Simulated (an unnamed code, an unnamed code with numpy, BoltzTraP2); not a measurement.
# Carriers in Ba2SeS (invented, CuAu-ordered zincblende type), part 3 of 4

How do electrons and holes move in Ba2SeS (invented, CuAu-ordered zincblende type)? Find the band edges, their curvature and the transport coefficients against doping.

unnamed code; DFT PBE, scalar-relativistic, plane waves, PAW.

So far, gap on the ground-state mesh (eV): step 2 (a first look on a coarse mesh) 2.42; step 3 (relaxing cell and atoms, k-mesh 6×6×4, smearing width 0.02 eV) 2.56; step 9 (k-mesh 6×6×4, smearing width 0.01 eV, other band count) 2.56.

## (10) Boltzmann transport at constant relaxation time

Boltzmann transport with one relaxation time: doping only moves the chemical potential, and τ drops out of the Seebeck and Hall coefficients.

This step: DFT PBE, scalar-relativistic, plane waves, PAW (unnamed code with numpy post-processing).

This step gave:

| Quantity | Value |
| --- | --- |
| hole density-of-states mass at 300 K | 7.61 m_e, all valleys |
| electron density-of-states mass at 300 K | 0.396 m_e, all valleys; rough where light |
| gap used | 2.556 eV |

Rigid bands, constant relaxation time; rows that the mesh does not resolve are left out; y agrees with x. Transport, by row, the first 40 of 48 rows:

```
T (K)  doping (cm^-3, + holes)  mu - E_VBM (eV)  S x (uV/K)  S z (uV/K)  sigma/tau x (1/(Ω m s))  sigma/tau z (1/(Ω m s))  kappa_e/tau x (W/(m K s))  kappa_e/tau z (W/(m K s))  S² sigma/tau x (W/(m K² s))  S² sigma/tau z (W/(m K² s))  R_H, B along z (cm³/C)  Lorenz number (1e-8 V²/K²)  conductivity mass (m_e)  minority/majority carriers  mean S with tau ~ 1/DOS (uV/K)
  300                 -1.00e21            3.196       -15.7       -27.6                  2.43e19                  4.37e19                    2.10e14                    3.45e14                       5.98e9                      3.32e10                -0.00723                        2.76                    0.916                    1.10e-54                            63.3
  300                 -3.00e20            2.935       -22.3       -28.3                  1.62e19                  1.88e19                    1.14e14                    1.36e14                       8.05e9                      1.50e10                 -0.0208                        2.37                    0.495                    8.60e-50                            -4.7
  300                 -1.00e20            2.747       -53.4       -55.3                  6.49e18                  6.90e18                    4.44e13                    4.79e13                      1.85e10                      2.11e10                 -0.0625                        2.29                    0.425                    3.80e-46                           -32.1
  300                 -3.00e19            2.637      -111.1      -111.1                  2.04e18                  2.15e18                    1.28e13                    1.36e13                      2.52e10                      2.65e10                  -0.208                         2.1                    0.407                    8.80e-44                           -77.3
  300                 -1.00e19            2.583      -186.2        -186                  6.88e17                  7.26e17                    4.02e12                    4.26e12                      2.39e10                      2.51e10                  -0.623                        1.95                    0.402                    2.20e-42                          -145.9
  300                 -3.00e18            2.542        -282      -281.6                  2.07e17                  2.19e17                    1.17e12                    1.24e12                      1.65e10                      1.74e10                   -2.08                        1.88                      0.4                    3.50e-41                          -238.2
  300                 -1.00e18             2.51      -374.3      -373.8                  6.92e16                  7.31e16                    3.84e11                    4.07e11                       9.70e9                      1.02e10                   -6.23                        1.85                    0.399                    3.60e-40                          -329.2
  300                 -1.00e17             2.45      -571.6      -571.1                  6.93e15                  7.32e15                    3.82e10                    4.05e10                       2.26e9                       2.39e9                   -62.3                        1.84                    0.399                    3.70e-38                          -525.9
  300                  1.00e17           0.2215         953       984.7                  1.13e15                  1.07e15                     5.46e9                     4.45e9                       1.03e9                       1.04e9                    62.6                        1.54                     2.53                    3.80e-38                           912.5
  300                  1.00e18            0.162       754.6       786.3                  1.13e16                  1.07e16                    5.46e10                    4.45e10                       6.45e9                       6.63e9                    6.26                        1.54                     2.53                    3.80e-40                           714.1
  300                  3.00e18           0.1336       659.9       691.6                  3.40e16                  3.22e16                    1.64e11                    1.34e11                      1.48e10                      1.54e10                    2.09                        1.54                     2.53                    4.20e-41                           619.6
  300                  1.00e19           0.1024       556.3       587.8                  1.13e17                  1.07e17                    5.46e11                    4.46e11                      3.50e10                      3.71e10                   0.626                        1.54                     2.53                    3.70e-42                           516.1
  300                  3.00e19           0.0737         462       492.9                  3.39e17                  3.23e17                    1.64e12                    1.34e12                      7.23e10                      7.84e10                   0.208                        1.54                     2.54                    4.10e-43                           422.3
  300                  1.00e20           0.0417       359.5       388.6                  1.12e18                  1.08e18                    5.43e12                    4.52e12                      1.45e11                      1.64e11                  0.0624                        1.54                     2.55                    3.60e-44                           321.5
  300                  3.00e20           0.0107       268.2       292.7                  3.28e18                  3.30e18                    1.61e13                    1.40e13                      2.36e11                      2.82e11                  0.0207                        1.56                     2.57                    3.60e-45                             234
  300                  1.00e21          -0.0292       173.7       186.8                  1.03e19                  1.12e19                    5.28e13                    5.00e13                      3.12e11                      3.92e11                 0.00621                        1.63                     2.65                    2.30e-46                           147.8
  600                 -1.00e21            3.155       -40.3         -55                  2.51e19                  4.08e19                    4.73e14                    6.75e14                      4.08e10                      1.24e11                -0.00746                        2.97                    0.929                    5.30e-27                            56.7
  600                 -3.00e20            2.923         -45       -58.7                  1.54e19                  1.83e19                    2.03e14                    2.64e14                      3.11e10                      6.31e10                 -0.0214                        2.27                    0.516                    1.60e-24                           -11.1
  600                 -1.00e20            2.734       -98.8      -104.3                  6.26e18                  6.77e18                    7.56e13                    8.72e13                      6.11e10                      7.36e10                 -0.0629                        2.06                    0.438                    1.80e-22                           -63.5
  600                 -3.00e19            2.611      -180.4      -183.2                  1.98e18                  2.10e18                    2.22e13                    2.48e13                      6.43e10                      7.05e10                  -0.209                         1.9                    0.419                    6.50e-21                          -137.6
  600                 -1.00e19            2.536      -267.4      -269.5                  6.67e17                  7.07e17                    7.23e12                    8.02e12                      4.77e10                      5.14e10                  -0.626                        1.83                    0.414                    8.40e-20                          -221.2
  600                 -3.00e18            2.466      -368.2      -370.1                  2.01e17                  2.13e17                    2.15e12                    2.38e12                      2.73e10                      2.92e10                   -2.08                        1.81                    0.412                    1.10e-18                          -320.6
  600                 -1.00e18            2.408      -462.1      -463.9                  6.71e16                  7.11e16                    7.13e11                    7.89e11                      1.43e10                      1.53e10                   -6.25                         1.8                    0.412                    1.00e-17                          -414.1
  600                 -1.00e17            2.288      -660.1      -661.9                  6.71e15                  7.11e15                    7.12e10                    7.87e10                       2.93e9                       3.12e9                   -62.5                        1.79                    0.412                    1.00e-15                          -611.9
  600                  1.00e17           0.5028        1028        1030                  9.15e14                  9.81e14                     6.85e9                     5.88e9                       9.66e8                       1.04e9                    71.4                        1.16                     3.01                    1.00e-15                           998.2
  600                  1.00e18           0.3837       829.3       831.6                  9.15e15                  9.81e15                    6.85e10                    5.88e10                       6.29e9                       6.79e9                    7.14                        1.16                     3.01                    1.00e-17                           799.8
  600                  3.00e18           0.3269       734.7         737                  2.74e16                  2.94e16                    2.05e11                    1.76e11                      1.48e10                      1.60e10                    2.38                        1.16                     3.01                    1.10e-18                           705.1
  600                  1.00e19           0.2646       630.9       633.2                  9.15e16                  9.81e16                    6.85e11                    5.88e11                      3.64e10                      3.93e10                   0.714                        1.16                     3.01                    1.00e-19                           601.4
  600                  3.00e19           0.2076       536.3       538.5                  2.74e17                  2.94e17                    2.05e12                    1.76e12                      7.88e10                      8.53e10                   0.238                        1.16                     3.01                    1.10e-20                           506.9
  600                  1.00e20           0.1446       432.8       434.6                  9.11e17                  9.79e17                    6.84e12                    5.89e12                      1.71e11                      1.85e11                  0.0716                        1.16                     3.02                    1.00e-21                           403.5
  600                  3.00e20           0.0859       338.7       339.6                  2.71e18                  2.93e18                    2.05e13                    1.77e13                      3.11e11                      3.37e11                   0.024                        1.17                     3.04                    1.10e-22                             310
  600                  1.00e21           0.0168       236.7       234.7                  8.77e18                  9.59e18                    6.76e13                    5.95e13                      4.91e11                      5.28e11                 0.00735                         1.2                     3.12                    8.40e-24                           209.5
  900                 -1.00e21             3.11       -70.2       -82.4                  2.50e19                  3.79e19                    7.28e14                    9.34e14                      1.24e11                      2.57e11                -0.00778                        3.02                    0.961                    1.20e-17                            43.7
  900                 -3.00e20            2.892       -75.9       -94.9                  1.39e19                  1.70e19                    2.86e14                    3.81e14                      8.04e10                      1.53e11                  -0.023                        2.36                    0.565                    6.60e-16                           -23.2
  900                 -1.00e20            2.708      -136.6      -148.1                  5.80e18                  6.46e18                    9.94e13                    1.26e14                      1.08e11                      1.42e11                 -0.0649                           2                    0.468                    2.10e-14                           -90.8
  900                 -3.00e19            2.568      -226.5      -234.7                  1.86e18                  2.02e18                    2.95e13                    3.63e13                      9.51e10                      1.11e11                  -0.213                        1.85                    0.443                    4.30e-13                          -178.2
  900                 -1.00e19            2.468      -316.8      -324.1                  6.28e17                  6.80e17                    9.75e12                    1.19e13                      6.31e10                      7.14e10                  -0.637                         1.8                    0.436                    4.70e-12                          -267.2
  900                 -3.00e18            2.369        -419      -425.9                  1.90e17                  2.05e17                    2.91e12                    3.55e12                      3.33e10                      3.71e10                   -2.12                        1.78                    0.434                    5.60e-11                          -368.7
  900                 -1.00e18            2.283      -513.2      -520.1                  6.33e16                  6.83e16                    9.70e11                    1.18e12                      1.67e10                      1.85e10                   -6.36                        1.78                    0.434                    5.10e-10                          -462.8
  900                 -1.00e17            2.103      -711.4      -718.2                  6.33e15                  6.84e15                    9.70e10                    1.18e11                       3.21e9                       3.53e9                   -63.6                        1.78                    0.433                     5.20e-8                          -660.9
```

Mean of the diagonal. Table of Seebeck coefficient by p-type doping:

```csv
p-type doping (cm^-3),300 K (μV/K),600 K (μV/K),900 K (μV/K)
1.0e17,964,1028,1058
1.0e18,765,830,859
3.0e18,670,735,764
1.0e19,567,632,661
3.0e19,472,537,566
1.0e20,369,433,462
3.0e20,276,339,368
1.0e21,178,236,263
```

The density of states has structure finer than the step of the table below, so its rows give means over 0.2 eV, whole bins alone (the curve runs from -1.5 to 4.04 eV). Peaks (eV: height): -0.70: 17.1, -0.54: 28.0, -0.38: 18.9, 3.40: 6.70.

Density of states against energy, zero at the valence-band maximum; means over each step:

| energy (eV) | density of states (states/eV/cell) |
| --- | --- |
| -1.4 | 0 |
| -1.2 | 0.0357 |
| -1.0 | 4.40 |
| -0.8 | 12.6 |
| -0.6 | 11.3 |
| -0.4 | 14.9 |
| -0.2 | 13.4 |
| 0.0 | 3.38 |
| 0.2 | 0 |
| 0.4 | 0 |
| 0.6 | 0 |
| 0.8 | 0 |
| 1.0 | 0 |
| 1.2 | 0 |
| 1.4 | 0 |
| 1.6 | 0 |
| 1.8 | 0 |
| 2.0 | 0 |
| 2.2 | 0 |
| 2.4 | 0 |
| 2.6 | 0.0584 |
| 2.8 | 0.174 |
| 3.0 | 0.304 |
| 3.2 | 2.06 |
| 3.4 | 4.71 |
| 3.6 | 4.10 |
| 3.8 | 3.87 |

Settings: bands on 12×12×8 points, 928 star functions (5 a point), sums on 70×70×50; no shift of the gap.

The thermal density-of-states mass of electrons, 0.40 mₑ, agrees with 0.38 mₑ from the curvature and the valley count.

Measured cost of this study's runs, whether or not they are used above (unnamed code, PBE, Ba2SeS, 4 atoms, cutoff 420 eV), all on 2 threads of Intel Xeon Platinum 8375C at 2.90GHz (Ice Lake), shared host:

| run | k-mesh | dense mesh | runs | wall time |
| --- | --- | --- | --- | --- |
| SCF | 4×4×4 | – | 1 | 3.7 s |
| cell relaxation | 6×6×4 | – | 3 | 12 to 45 s each |
| SCF | 6×6×4 | – | 1 | 14 s |
| SCF, dense-mesh levels and bands, from a saved state | 6×6×4 | 12×12×8 | 1 | 30 s |
| SCF and states at listed k-points, from a saved state | 6×6×4 | – | 3 | 7.8 to 42 s each |

(Continued in part 4 of 4.)

[Launcher and loader lines and one remark on files are left out of these logs.]

[Logs are printed without paths, hosts, clocks, repeated set-up lines and the standing remarks that a program may print on its own settings, such as how far it seeks lower states.]

[Hosts, paths, dates, database ids (printed as entryN), source tags and the programs' standing remarks are cut or masked in the printed files.]
